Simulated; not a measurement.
## Si on Ti(0001): change of the work function

Aim: the work function of Ti(0001) at several coverages of Si (fcc site), and the dipole that each adsorbate carries.

Method: plane-wave DFT, PBE, built-in PAW.

## 1. Starting point

The cell holds 4 atoms: 4 Ti. Cell: a = 2.950 Å, b = 2.950 Å, c = 25.027 Å, α = 90.0°, β = 90.0°, γ = 60.0°. Vacuum lies along c.

## 2. The clean slab

The bare slab comes first, as the zero from which every change is counted. The two lowest layers are held at bulk places and the upper ones relax. The dipole correction removes the false field that a one-sided slab makes across the periodic vacuum, so each face gets a flat vacuum level of its own.

input.yaml

```yaml
crystal:
  lattice:
    - [2.95, 0.0, 0.0]
    - [1.475, 2.5547749412, 0.0]
    - [0.0, 0.0, 25.0269]
  atoms:
    - { symbol: Ti, position: [0.6666666667, 0.6666666667, 0.3596130564] }
    - { symbol: Ti, position: [0.0, 0.0, 0.4532043521] }
    - { symbol: Ti, position: [0.6666666667, 0.6666666667, 0.5467956479] }
    - { symbol: Ti, position: [0.0, 0.0, 0.6403869436] }
kpoints:
  mp_grid: { grid: [12, 12, 1] }
hamiltonian:
  xc: pbe
scf:
  occupations: { method: fermi_dirac, width: 0.1 }
  convergence: { dr2_threshold: 1.0e-08 }
efield:
  axis: 3
  dipole_correction: true
  ramp_position: 0.97
  ramp_width: 0.06
relax:
  f_tol: 0.02
  max_steps: 60
  constraints: [{ sites: [0, 1] }]
output:
  write_potential: true
  write_density: true
  volumetric_format: npy
```

Command:

```sh
dft run input.yaml --threads 4 --pin off --max-ram 16384MiB --backend cpu --events-out ev --progress --plain --runs-dir out
```

Numbers of over 12 decimals in the logs are rounded to 6 here.

The program printed:

```text
Engine: dft, aarch64-unknown-linux-gnu
Pseudopotentials: kind: paw
Pseudopotential: Ti, paw, valence charge 12, recommended cutoff 420 eV (normal), Ti.paw
Functional definition: PBE
  parameter kappa = 0.804
  parameter beta = 0.066725
  exchange = pbe_x(kappa = kappa, mu = beta*pi^2/3)
  correlation = pbe_c(beta = beta)
Crystal: 4 atoms, lattice volume = 188.617 Å³
Basis set: ecut = 420 eV, 3611 PW (Γ), exchange–correlation on 40×40×360 points (8 copies of the dense FFT grid, shifted against one another)
Bands: 29, of which v1, the nominal top of the filled ones, is band 24 counted from 1 (23 counted from 0)
Symmetry: 6 space group operations
k-points: 19 of 144 (time reversal used)
Non-local potential: Ti, projectors of the file, l = 0: 3, l = 1: 2, l = 2: 3, l = 3: 1
PAW form: soft (Blöchl's): semilocal exchange-correlation on the pseudo side does not see the compensation charge
PAW one-centre angular grid: Ti, 590 points (default); XC on 64 Gauss nodes
Initial density: superposition of atomic densities (neutral atoms: chi_scale 0, normalization atom), corrected by the library's trained network
Initial wavefunctions: pseudopotential atomic-orbital guess
Functional: x = pbe(κ = 0.804, μ = 0.219515), c = pbe(β = 0.066725)
SCF iter   1: F=—  HF=-9996.827743 eV  |F-HF|=—  |Δ(HF+E_count)|=         —  Δρ=6.22e-3  dr2=3.89e-1  ethr=1.77e-3  p=0.000 e·Å  D=5.72e-14 V/Å  ΔV_dip=-0.00 eV  dr2_dipole=9.47e-6  V_vac-E_F(+/−)=4.09/4.09 eV  ⟨swp⟩=7.0  Hψ=5629  notcnv=0
efield: sawtooth ramp at fractional position 0.9700 (set: `efield.ramp_position`, or a place that a band, a saddle search or an elastic batch's reference lends), width 0.0600; the density the first Hamiltonian is built on has a dipole p = 0.000 e·Å; the dipole correction subtracts the counter field D = 5.72e-14 V/Å, which shifts the + side's vacuum level by -0.00 eV against the − side's; the planar-averaged density in the ramp window peaks in size at 3.0e-5 e/Å³
automatic band count: the SCF goes on with 34 bands, as 29 were too few: the levels above may hold too much charge
preconditioner: auto → LDOS  [metal: Δε(μ)=0.033 eV  Ē_g=2.762 eV  σ=0.100 eV  W_gap=0.08  n_scr=16 (ndim 8)  ℏωp=10.8 eV  f_vac=0.550  D(μ)=8.41/eV (n_scr^D=88)  β→1.0]
SCF iter   2: F=—  HF=-9996.820567 eV  |F-HF|=—  |Δ(HF+E_count)|=   7.18e-3  Δρ=2.07e-3  dr2=1.66e-2  ethr=8.11e-4  p=-0.000 e·Å  D=-3.83e-5 V/Å  ΔV_dip=0.00 eV  dr2_dipole=2.48e-6  V_vac-E_F(+/−)=4.36/4.36 eV  ⟨swp⟩=1.9  Hψ=850  notcnv=0
SCF iter   3: F=—  HF=-9996.820326 eV  |F-HF|=—  |Δ(HF+E_count)|=   2.41e-4  Δρ=7.15e-4  dr2=2.59e-3  ethr=3.45e-5  p=-0.000 e·Å  D=-4.47e-5 V/Å  ΔV_dip=0.00 eV  dr2_dipole=9.93e-8  V_vac-E_F(+/−)=4.36/4.36 eV  ⟨swp⟩=2.1  Hψ=828  notcnv=0
SCF iter   4: F=—  HF=-9996.820200 eV  |F-HF|=—  |Δ(HF+E_count)|=   1.26e-4  Δρ=1.83e-4  dr2=7.43e-5  ethr=5.40e-6  p=-0.000 e·Å  D=-7.23e-6 V/Å  ΔV_dip=0.00 eV  dr2_dipole=6.13e-7  V_vac-E_F(+/−)=4.39/4.39 eV  ⟨swp⟩=2.0  Hψ=788  notcnv=0
SCF iter   5: F=—  HF=-9996.820291 eV  |F-HF|=—  |Δ(HF+E_count)|=   9.13e-5  Δρ=1.05e-4  dr2=4.27e-5  ethr=1.55e-7  p=-0.000 e·Å  D=-6.02e-6 V/Å  ΔV_dip=0.00 eV  dr2_dipole=2.24e-9  V_vac-E_F(+/−)=4.40/4.40 eV  ⟨swp⟩=3.4  Hψ=1270  notcnv=0
SCF iter   6: F=—  HF=-9996.820298 eV  |F-HF|=—  |Δ(HF+E_count)|=   7.56e-6  Δρ=3.45e-5  dr2=6.91e-6  ethr=8.90e-8  p=0.000 e·Å  D=5.34e-6 V/Å  ΔV_dip=-0.00 eV  dr2_dipole=8.72e-12  V_vac-E_F(+/−)=4.41/4.41 eV  ⟨swp⟩=2.2  Hψ=859  notcnv=0
SCF iter   7: F=—  HF=-9996.820326 eV  |F-HF|=—  |Δ(HF+E_count)|=   2.71e-5  Δρ=9.74e-6  dr2=2.31e-7  ethr=1.44e-8  p=0.000 e·Å  D=4.34e-6 V/Å  ΔV_dip=-0.00 eV  dr2_dipole=2.28e-10  V_vac-E_F(+/−)=4.41/4.41 eV  ⟨swp⟩=1.5  Hψ=670  notcnv=0
SCF iter   8: F=—  HF=-9996.820326 eV  |F-HF|=—  |Δ(HF+E_count)|=   3.11e-7  Δρ=4.96e-6  dr2=7.06e-8  ethr=4.82e-10  p=0.000 e·Å  D=3.41e-6 V/Å  ΔV_dip=-0.00 eV  dr2_dipole=1.64e-11  V_vac-E_F(+/−)=4.41/4.41 eV  ⟨swp⟩=3.0  Hψ=1250  notcnv=0
SCF iter   9: F=-9996.820326 eV  HF=-9996.820326 eV  |F-HF|=4.71e-9  |Δ(HF+E_count)|=   1.10e-8  Δρ=1.31e-6  dr2=3.15e-9  ethr=2.08e-11  p=0.000 e·Å  D=1.86e-6 V/Å  ΔV_dip=-0.00 eV  dr2_dipole=2.32e-11  V_vac-E_F(+/−)=4.41/4.41 eV  ⟨swp⟩=7.9  Hψ=4137  notcnv=0
SCF 1 converged in 9 iterations: F = -9996.820326 eV  dr2 = 3.15e-9
  greatest PAW one-centre occupation: 0.999 electrons in one spin orbital (limit 2), on the Ti atom at site 2 (counted from 0), in its partial waves of l = 0
relax step   1: F+E_penalty+E_count = -9996.82032589 eV  Δ(F+E_penalty+E_count) = +0.000e0 eV  max|allowed force component| = 6.136e-1 eV/Å  Δτ_max = 0.0000 Å  (9 SCF iters, accepted)
Bands: 34, of which v1, the nominal top of the filled ones, is band 24 counted from 1 (23 counted from 0)
Initial density: handed on by an earlier stage of this run
Initial wavefunctions: those handed on with the density
SCF iter   1: F=—  HF=-9997.020720 eV  |F-HF|=—  |Δ(HF+E_count)|=         —  Δρ=1.54e-2  dr2=3.23e0  ethr=3.10e-3  p=0.000 e·Å  D=6.86e-7 V/Å  ΔV_dip=-0.00 eV  dr2_dipole=2.03e-1  V_vac-E_F(+/−)=4.45/4.45 eV  ⟨swp⟩=4.8  Hψ=1854  notcnv=0
efield: sawtooth ramp at fractional position 0.9700 (set: `efield.ramp_position`, or a place that a band, a saddle search or an elastic batch's reference lends), width 0.0600; the density the first Hamiltonian is built on has a dipole p = 0.000 e·Å; the dipole correction subtracts the counter field D = 6.86e-7 V/Å, which shifts the + side's vacuum level by -0.00 eV against the − side's; the planar-averaged density in the ramp window peaks in size at 8.7e-6 e/Å³
preconditioner: auto → LDOS  [metal: Δε(μ)=0.006 eV  Ē_g=2.864 eV  σ=0.100 eV  W_gap=0.02  n_scr=16 (ndim 8)  ℏωp=10.8 eV  f_vac=0.560  D(μ)=7.32/eV (n_scr^D=62)  β→1.0]
SCF iter   2: F=—  HF=-9996.896706 eV  |F-HF|=—  |Δ(HF+E_count)|=   1.24e-1  Δρ=7.26e-3  dr2=5.18e-1  ethr=3.10e-3  p=0.018 e·Å  D=1.74e-2 V/Å  ΔV_dip=-0.44 eV  dr2_dipole=8.81e-2  V_vac-E_F(+/−)=4.00/4.43 eV  ⟨swp⟩=2.1  Hψ=1128  notcnv=0
SCF iter   3: F=—  HF=-9996.864920 eV  |F-HF|=—  |Δ(HF+E_count)|=   3.18e-2  Δρ=2.42e-3  dr2=6.44e-2  ethr=1.08e-3  p=0.007 e·Å  D=6.93e-3 V/Å  ΔV_dip=-0.17 eV  dr2_dipole=1.04e-2  V_vac-E_F(+/−)=4.26/4.43 eV  ⟨swp⟩=2.1  Hψ=988  notcnv=0
SCF iter   4: F=—  HF=-9996.859779 eV  |F-HF|=—  |Δ(HF+E_count)|=   5.14e-3  Δρ=9.85e-4  dr2=8.07e-3  ethr=1.34e-4  p=0.007 e·Å  D=6.69e-3 V/Å  ΔV_dip=-0.17 eV  dr2_dipole=2.47e-3  V_vac-E_F(+/−)=4.26/4.43 eV  ⟨swp⟩=2.1  Hψ=974  notcnv=0
SCF iter   5: F=—  HF=-9996.859578 eV  |F-HF|=—  |Δ(HF+E_count)|=   2.01e-4  Δρ=1.72e-4  dr2=9.56e-5  ethr=1.68e-5  p=0.006 e·Å  D=5.68e-3 V/Å  ΔV_dip=-0.14 eV  dr2_dipole=1.68e-5  V_vac-E_F(+/−)=4.29/4.43 eV  ⟨swp⟩=1.9  Hψ=759  notcnv=0
SCF iter   6: F=—  HF=-9996.859605 eV  |F-HF|=—  |Δ(HF+E_count)|=   2.67e-5  Δρ=9.00e-5  dr2=6.59e-5  ethr=1.99e-7  p=0.005 e·Å  D=5.13e-3 V/Å  ΔV_dip=-0.13 eV  dr2_dipole=5.10e-6  V_vac-E_F(+/−)=4.30/4.43 eV  ⟨swp⟩=2.3  Hψ=888  notcnv=0
SCF iter   7: F=—  HF=-9996.859609 eV  |F-HF|=—  |Δ(HF+E_count)|=   4.29e-6  Δρ=5.04e-5  dr2=8.15e-6  ethr=1.37e-7  p=0.005 e·Å  D=4.68e-3 V/Å  ΔV_dip=-0.12 eV  dr2_dipole=1.86e-6  V_vac-E_F(+/−)=4.31/4.43 eV  ⟨swp⟩=1.7  Hψ=678  notcnv=0
SCF iter   8: F=—  HF=-9996.859637 eV  |F-HF|=—  |Δ(HF+E_count)|=   2.81e-5  Δρ=1.65e-5  dr2=1.25e-6  ethr=1.70e-8  p=0.005 e·Å  D=4.37e-3 V/Å  ΔV_dip=-0.11 eV  dr2_dipole=3.65e-8  V_vac-E_F(+/−)=4.32/4.43 eV  ⟨swp⟩=2.5  Hψ=1020  notcnv=0
SCF iter   9: F=—  HF=-9996.859637 eV  |F-HF|=—  |Δ(HF+E_count)|=   1.31e-7  Δρ=6.35e-6  dr2=1.44e-7  ethr=2.60e-9  p=0.004 e·Å  D=4.27e-3 V/Å  ΔV_dip=-0.11 eV  dr2_dipole=6.38e-9  V_vac-E_F(+/−)=4.32/4.43 eV  ⟨swp⟩=2.1  Hψ=812  notcnv=0
SCF iter  10: F=—  HF=-9996.859637 eV  |F-HF|=—  |Δ(HF+E_count)|=   2.22e-8  Δρ=1.76e-6  dr2=1.75e-8  ethr=3.00e-10  p=0.004 e·Å  D=4.25e-3 V/Å  ΔV_dip=-0.11 eV  dr2_dipole=1.64e-9  V_vac-E_F(+/−)=4.32/4.43 eV  ⟨swp⟩=2.6  Hψ=940  notcnv=0
SCF iter  11: F=-9996.859637 eV  HF=-9996.859637 eV  |F-HF|=6.80e-10  |Δ(HF+E_count)|=   7.38e-9  Δρ=6.03e-7  dr2=2.38e-9  ethr=2.08e-11  p=0.004 e·Å  D=4.24e-3 V/Å  ΔV_dip=-0.11 eV  dr2_dipole=4.72e-10  V_vac-E_F(+/−)=4.32/4.43 eV  ⟨swp⟩=9.3  Hψ=3723  notcnv=0
SCF 2 converged in 11 iterations: F = -9996.859637 eV  dr2 = 2.38e-9
  greatest PAW one-centre occupation: 0.999 electrons in one spin orbital (limit 2), on the Ti atom at site 1 (counted from 0), in its partial waves of l = 0
relax step   2: F+E_penalty+E_count = -9996.85963748 eV  Δ(F+E_penalty+E_count) = -3.931e-2 eV  max|allowed force component| = 4.318e-1 eV/Å  Δτ_max = 0.1956 Å  (11 SCF iters, accepted)
iter 1 solved again at ethr=1.59e-3 eV; its pass at ethr=3.10e-3 eV (dr2=7.66e-1 eV) is discarded
SCF iter   1: F=—  HF=-9996.908496 eV  |F-HF|=—  |Δ(HF+E_count)|=         —  Δρ=7.69e-3  dr2=8.62e-1  ethr=1.59e-3  p=0.004 e·Å  D=4.24e-3 V/Å  ΔV_dip=-0.11 eV  dr2_dipole=4.10e-2  V_vac-E_F(+/−)=4.31/4.42 eV  ⟨swp⟩=1.0  Hψ=2302  notcnv=0
efield: sawtooth ramp at fractional position 0.9700 (set: `efield.ramp_position`, or a place that a band, a saddle search or an elastic batch's reference lends), width 0.0600; the density the first Hamiltonian is built on has a dipole p = 0.004 e·Å; the dipole correction subtracts the counter field D = 4.24e-3 V/Å, which shifts the + side's vacuum level by -0.11 eV against the − side's; the planar-averaged density in the ramp window peaks in size at 7.3e-6 e/Å³
preconditioner: auto → LDOS  [metal: Δε(μ)=0.012 eV  Ē_g=2.791 eV  σ=0.100 eV  W_gap=0.03  n_scr=16 (ndim 8)  ℏωp=10.8 eV  f_vac=0.555  D(μ)=7.84/eV (n_scr^D=74)  β→1.0]
SCF iter   2: F=—  HF=-9996.881427 eV  |F-HF|=—  |Δ(HF+E_count)|=   2.71e-2  Δρ=3.90e-3  dr2=1.36e-1  ethr=1.59e-3  p=-0.001 e·Å  D=-1.03e-3 V/Å  ΔV_dip=0.03 eV  dr2_dipole=2.98e-5  V_vac-E_F(+/−)=4.46/4.44 eV  ⟨swp⟩=2.1  Hψ=803  notcnv=0
SCF iter   3: F=—  HF=-9996.876840 eV  |F-HF|=—  |Δ(HF+E_count)|=   4.59e-3  Δρ=1.02e-3  dr2=7.96e-3  ethr=2.84e-4  p=0.001 e·Å  D=1.33e-3 V/Å  ΔV_dip=-0.03 eV  dr2_dipole=4.47e-4  V_vac-E_F(+/−)=4.39/4.43 eV  ⟨swp⟩=2.0  Hψ=893  notcnv=0
SCF iter   4: F=—  HF=-9996.876296 eV  |F-HF|=—  |Δ(HF+E_count)|=   5.45e-4  Δρ=2.15e-4  dr2=1.88e-4  ethr=1.66e-5  p=0.001 e·Å  D=1.32e-3 V/Å  ΔV_dip=-0.03 eV  dr2_dipole=4.33e-5  V_vac-E_F(+/−)=4.39/4.43 eV  ⟨swp⟩=2.0  Hψ=779  notcnv=0
SCF iter   5: F=—  HF=-9996.876318 eV  |F-HF|=—  |Δ(HF+E_count)|=   2.22e-5  Δρ=8.59e-5  dr2=4.19e-5  ethr=3.92e-7  p=0.002 e·Å  D=1.54e-3 V/Å  ΔV_dip=-0.04 eV  dr2_dipole=6.00e-6  V_vac-E_F(+/−)=4.39/4.42 eV  ⟨swp⟩=2.3  Hψ=960  notcnv=0
SCF iter   6: F=—  HF=-9996.876352 eV  |F-HF|=—  |Δ(HF+E_count)|=   3.46e-5  Δρ=3.19e-5  dr2=6.27e-6  ethr=8.73e-8  p=0.002 e·Å  D=1.75e-3 V/Å  ΔV_dip=-0.04 eV  dr2_dipole=2.46e-7  V_vac-E_F(+/−)=4.38/4.42 eV  ⟨swp⟩=2.0  Hψ=797  notcnv=0
SCF iter   7: F=—  HF=-9996.876383 eV  |F-HF|=—  |Δ(HF+E_count)|=   3.10e-5  Δρ=1.32e-5  dr2=9.84e-7  ethr=1.31e-8  p=0.002 e·Å  D=1.88e-3 V/Å  ΔV_dip=-0.05 eV  dr2_dipole=1.32e-7  V_vac-E_F(+/−)=4.38/4.42 eV  ⟨swp⟩=2.1  Hψ=797  notcnv=0
SCF iter   8: F=—  HF=-9996.876384 eV  |F-HF|=—  |Δ(HF+E_count)|=   1.86e-7  Δρ=5.15e-6  dr2=2.27e-7  ethr=2.05e-9  p=0.002 e·Å  D=1.96e-3 V/Å  ΔV_dip=-0.05 eV  dr2_dipole=1.80e-8  V_vac-E_F(+/−)=4.37/4.42 eV  ⟨swp⟩=2.1  Hψ=827  notcnv=0
SCF iter   9: F=-9996.876384 eV  HF=-9996.876384 eV  |F-HF|=5.99e-9  |Δ(HF+E_count)|=   1.35e-8  Δρ=1.63e-6  dr2=7.70e-9  ethr=2.08e-11  p=0.002 e·Å  D=1.99e-3 V/Å  ΔV_dip=-0.05 eV  dr2_dipole=3.72e-10  V_vac-E_F(+/−)=4.37/4.42 eV  ⟨swp⟩=8.6  Hψ=4536  notcnv=0
SCF 3 converged in 9 iterations: F = -9996.876384 eV  dr2 = 7.70e-9
relax step   3: F+E_penalty+E_count = -9996.87638356 eV  Δ(F+E_penalty+E_count) = -1.675e-2 eV  max|allowed force component| = 1.190e-2 eV/Å  Δτ_max = 0.0899 Å  (9 SCF iters, accepted)
NSCF: frozen V_eff on 19 k-points
the band table was solved once a step of the walk had ended and its energy, with any forces and stress, was formed, with the checks that follow a solve (2893 applications of the Hamiltonian). They found nothing against the state; the energy, forces and stress were not computed again (output.eigenvalues in the input reference)
WARN: The input density's exchange-correlation potential varies sharply where the density is thin. Do not read a vacuum level from v_tot or v_xc, or from such a field of the output density. On a cell that repeats whose density bears no net charge and no dipole along the vacuum's axis use v_es (v_loc + v_h of the components); under efield.dipole_correction with no amplitude use v_es + v_field, which holds any external [...]
SCF converged after 9 iterations
Free energy (F): -9996.876384 eV
Harris-Foulkes:  -9996.876384 eV  (|F-HF|=5.99e-9)
Internal energy: -9996.623465 eV  (E = F + TS)
E sigma→0 (E₀):  -9996.749924 eV
Entropy (-TS):   -0.252919 eV (-63.230 meV/atom)
Fermi energy:    2.290332 eV
Dipole field:    D = 0.002018 V/Å  (p = 0.002103 e·Å, saw-weighted, corrected)
Work function:   Φ+ = 4.3729 eV   Φ− = 4.4234 eV
Levels:          The Fermi level and band energies are counted from a zero that moves with the ramp; work functions are not
--- Per-component energies (eV) ---
  E_band       = -1160.708078
  E_kinetic    = 1085.706682
  E_local      = -50168.130411  (includes V_loc(G=0)·N_el)
  E_nonlocal   = 34.277158
  E_hartree    = 24527.750938
  E_xc         = -386.964371
  E_vxc        = -483.802243  (∫ρ·V_xc dr)
  E_paw        = -4190.770098  (= ΣΔE_a)
  E_vpaw       = -684.249601  (= ΣTr[D̂ρ^β])
  E_aug_tail   = 0.000492  (compensation charges beyond the density's cutoff)
  E_efield     = 0.000002  (sawtooth field / dipole correction)
  E_vefield    = 0.000915  (∫n·V_field dr)
  E_ewald      = 19101.506143
  E_smearing   = -0.252919  (= −TS)
  E_closure    = -0.000000  (closes the sum)
  Σ components = -9996.876384   (vs F -9996.876384, Δ=0.00e0)
--- Forces (eV/Å), atoms counted from 1 ---
  atom   1  Ti     0.00000000     0.00000000     0.60717111
  atom   2  Ti    -0.00000000    -0.00000000    -0.58698447
  atom   3  Ti     0.00000000     0.00000000    -0.00824529
  atom   4  Ti     0.00000000    -0.00000000    -0.01190263
  max |Σ_I F_I| component: 3.87e-5 eV/Å
--- Band table (eV; the first three rows and the last of 19) ---
  k-point 0: bands = [... 20 lower, 2.0512, 2.2819, 2.7160, 2.7943, 2.9364, 2.9364, 3.0094, 3.0094, ... 6 higher]
  k-point 1: bands = [... 20 lower, 1.9894, 2.2496, 2.5399, 2.6448, 2.8456, 2.9373, 3.0405, 3.0898, ... 6 higher]
  k-point 2: bands = [... 20 lower, 1.7486, 2.0197, 2.1514, 2.4575, 2.5617, 2.7274, 3.0024, 3.2370, ... 6 higher]
  k-point 18: bands = [... 20 lower, 1.1279, 1.5089, 1.5929, 2.2386, 2.2466, 2.3803, 2.4174, 2.5706, ... 6 higher]
--- Relaxed structure (3 steps of the walk, 3 accepted, 0 SCFs on fresh bases) ---
  F+E_penalty+E_count = -9996.87638356 eV   max|allowed force component| = 1.190e-2 eV/Å
  atoms:
    - { symbol: Ti, position: [0.666667, 0.666667, 0.3596130564] }
    - { symbol: Ti, position: [0.0, 0.0, 0.4532043521] }
    - { symbol: Ti, position: [0.666667, 0.666667, 0.549513] }
    - { symbol: Ti, position: [0, 0, 0.636167] }
```

Run time: 9.1 s. Hardware: 4 threads of Arm Neoverse V2, shared host; peak memory 0.48 GiB.

Relaxation path:

| step | energy less that of the first step (eV) | largest force component (eV/Å) |
| --- | --- | --- |
| 1 | 0.0000 | 0.6136 |
| 2 | -0.0393 | 0.4318 |
| 3 | -0.0561 | 0.0119 |

Forces are held to the 6 operations that the run works with; a distortion that breaks them can't arise in this run.

The atoms that moved most (Å):

| atom | dx | dy | dz | length |
| --- | --- | --- | --- | --- |
| Ti4 | 0.000 | 0.000 | -0.106 | 0.106 |
| Ti3 | 0.000 | 0.000 | 0.068 | 0.068 |

The relaxed structure:

```xyz
4
Lattice="2.9500 0.0000 0.0000 1.4750 2.5548 0.0000 0.0000 0.0000 25.0269" Properties=species:S:1:pos:R:3
Ti    2.9500    1.7032    9.0000
Ti    0.0000    0.0000   11.3423
Ti    2.9500    1.7032   13.7526
Ti    0.0000    0.0000   15.9213
```

This step gave:

- energy at zero smearing: -9996.7499 eV
- work function, upper face: 4.373 eV
- work function, lower face: 4.423 eV
- dipole along the normal: 0.002103 e·Å
- step between the vacuum levels: -0.05050 eV

Running mean over 2.342 Å of the planar mean; the ramp of the sawtooth is left out. Table of electron's electrostatic potential energy less the Fermi level by z:

| z (Å) | electron's electrostatic potential energy less the Fermi level (eV) |
| --- | --- |
| 4 | 4.42 |
| 5 | 4.40 |
| 6 | 4.24 |
| 7 | 2.89 |
| 8 | -3.13 |
| 9 | -6.74 |
| 10 | -6.59 |
| 11 | -6.58 |
| 12 | -6.38 |
| 13 | -6.32 |
| 14 | -6.94 |
| 15 | -7.68 |
| 16 | -6.81 |
| 17 | -2.61 |
| 18 | 3.07 |
| 19 | 4.22 |
| 20 | 4.36 |
| 21 | 4.37 |

The relaxation took 3 steps and lowered the energy by 0.056 eV; the largest force on the free atoms ends at 0.012 eV/Å.

The work function of the upper face is 4.37 eV.

(Continued in part 2 of 4.)

[Logs are printed without paths, hosts, clocks, repeated set-up lines and the standing remarks that a program may print on its own settings, such as how far it seeks lower states.]

[Hosts, paths, dates, database ids (printed as entryN), source tags and the programs' standing remarks are cut or masked in the printed files.]

[Maps of the electrostatic potential energy from the program leave out the sawtooth potential of an applied field or a dipole correction, so their vacuum need not be flat; planar profiles and work functions include it.]
